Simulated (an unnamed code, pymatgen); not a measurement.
# What does LiCoNi6 look like in a diffractometer?

Space group Amm2 (no. 38), a = 3.9927 Å, b = 4.9309 Å, c = 8.4522 Å.

| site | atom | x | y | z |
| --- | --- | --- | --- | --- |
| 2a | Ni | 0 | 1/2 | 0.6654 |
| 2a | Ni | 0 | 1/2 | 0.1688 |
| 4d | Ni | 0 | 0.7521 | 0.9182 |
| 4e | Ni | 1/2 | 0.7495 | 0.0878 |
| 2b | Co | 1/2 | 1/2 | 0.3367 |
| 2b | Li | 1/2 | 1/2 | 0.8370 |

The structure is made up (other elements in a known structure type) and was relaxed with DFT (PBEsol) in that symmetry; it need not be stable.

Q: Which lines appear with Cu Kα1 X-rays, λ = 1.54056 Å between 5° and 70°, and how strong are they (the 25 strongest lines; no thermal factor)?

```
2θ (°)   d (Å)      I  hkl
20.839  4.2591   11.0  011
21.004  4.2261    6.2  002
22.247  3.9927    5.2  100
30.667  2.9129    6.9  111
30.782  2.9023    4.4  102
36.412  2.4654    1.4  020
36.707  2.4462    2.3  013
42.411  2.1295   24.2  022
42.758  2.1131   14.1  004
43.086  2.0977    1.8  120
43.343  2.0859    2.8  113
45.392  1.9963   39.6  200
48.403  1.8790  100.0  122
48.716  1.8676   45.8  104
50.444  1.8076    1.9  211
50.520  1.8051    1.1  202
57.035  1.6134    0.5  031
57.384  1.6044    0.6  024
59.535  1.5515    0.6  220
59.739  1.5467    1.0  213
61.986  1.4959    1.0  131
62.318  1.4887    1.2  124
62.517  1.4845    1.1  115
63.859  1.4564   13.1  222
64.121  1.4511    7.7  204
```

The strongest lines are 122 at 48.40°, 104 at 48.72° and 200 at 45.39°. Calculated with pymatgen: kinematic powder X-ray diffraction, neutral independent atoms without anomalous dispersion, Lorentz-polarisation factor of an unpolarised beam without monochromator.

Intensity goes as |F|² × multiplicity × Lorentz-polarisation factor, with F = Σ f exp(−B s²) × Σ exp 2πi(hx + ky + lz) over the elements, s = sin θ/λ (f in electrons):

| hkl | s (Å⁻¹) | Ni: f·T × phase sum | Co: f·T × phase sum | Li: f·T × phase sum | abs F | m | LP | I |
| --- | --- | --- | --- | --- | --- | --- | --- | --- |
| 122 | 0.266 | 19.81 × (-2.28+10.45i) | 18.79 × (0.93+1.77i) | 1.59 × (0.92+1.78i) | 244.5 | 8 | 9.4 | 100.0 |
| 113 | 0.240 | 20.74 × (0.00+0.09i) | 19.71 × (2.00+0.12i) | 1.64 × (-2.00-0.14i) | 36.3 | 8 | 12.1 | 2.8 |
| 104 | 0.268 | 19.76 × (-1.45-10.24i) | 18.74 × (1.14-1.64i) | 1.59 × (1.15-1.63i) | 235.8 | 4 | 9.3 | 45.8 |

For 122, |F| is 88 % of what all atoms in phase would give; for 113 it is 12 %.

Give the powder pattern for neutrons of λ = 1.5402 Å, 2θ from 0° to 60° (all lines; no thermal factor).

| 2θ (°) | d (Å) | I | hkl |
| --- | --- | --- | --- |
| 20.834 | 4.2591 | 1.8 | 011 |
| 20.999 | 4.2261 | 15.6 | 002 |
| 22.242 | 3.9927 | 13.6 | 100 |
| 30.660 | 2.9129 | 1.2 | 111 |
| 30.775 | 2.9023 | 14.3 | 102 |
| 36.403 | 2.4654 | 5.4 | 020 |
| 36.699 | 2.4462 | 0.5 | 013 |
| 42.400 | 2.1295 | 24.7 | 022 |
| 42.747 | 2.1131 | 14.1 | 004 |
| 43.075 | 2.0977 | 7.9 | 120 |
| 43.332 | 2.0859 | 0.8 | 113 |
| 45.381 | 1.9963 | 35.2 | 200 |
| 48.391 | 1.8790 | 100.0 | 122 |
| 48.704 | 1.8676 | 46.3 | 104 |
| 50.432 | 1.8076 | 0.7 | 211 |
| 50.508 | 1.8051 | 6.2 | 202 |
| 57.020 | 1.6134 | 0.2 | 031 |
| 57.370 | 1.6044 | 4.7 | 024 |
| 57.578 | 1.5991 | 0.1 | 015 |
| 59.519 | 1.5515 | 4.7 | 220 |
| 59.723 | 1.5467 | 0.4 | 213 |

The strongest lines are 122 at 48.39°, 104 at 48.70° and 200 at 45.38°. These are simulated lines (pymatgen; kinematic powder neutron diffraction, constant wavelength, bound coherent scattering lengths of natural elements, Lorentz factor 1/(sin² θ cos θ), nuclear scattering alone).

Intensity goes as |F|² × multiplicity × Lorentz factor, with F = Σ b exp(−B s²) × Σ exp 2πi(hx + ky + lz) over the elements, s = sin θ/λ (b in fm):

| hkl | s (Å⁻¹) | Ni: b·T × phase sum | Co: b·T × phase sum | Li: b·T × phase sum | abs F | m | L | I |
| --- | --- | --- | --- | --- | --- | --- | --- | --- |
| 122 | 0.266 | 10.30 × (-2.28+10.45i) | 2.49 × (0.93+1.77i) | -1.90 × (0.92+1.78i) | 111.0 | 8 | 6.5 | 100.0 |
| 002 | 0.118 | 10.30 × (1.85+3.60i) | 2.49 × (-0.93-1.77i) | -1.90 × (-0.92-1.78i) | 40.5 | 2 | 30.6 | 15.6 |
| 100 | 0.125 | 10.30 × (4.00) | 2.49 × (-2.00) | -1.90 × (-2.00) | 40.0 | 2 | 27.4 | 13.6 |

For 122, |F| is 84 % of what all atoms in phase would give; for 100 it is 30 %.

Scattering powers: Ni Z = 28, b = 10.3 fm, Co Z = 27, b = 2.49 fm and Li Z = 3, b = -1.9 fm. Li scatters neutrons with a negative length.

What the underlying runs cost (LiCoNi6), all on 4 threads of Arm Neoverse V1, shared host:

| program | run | level | atoms | k-mesh | cutoff | wall time |
| --- | --- | --- | --- | --- | --- | --- |
| pymatgen | X-ray powder pattern | – | – | – | – | 1.5 s |
| pymatgen | neutron powder pattern | – | – | – | – | 1.4 s |
| unnamed code | cell relaxation | PBEsol, spin-polarised | 8 | 7×6×6 | 420 eV | 5.4 min |

[Logs are printed without paths, hosts, clocks, repeated set-up lines and the standing remarks that a program may print on its own settings, such as how far it seeks lower states.]

[A formula made up here can match a known compound.]
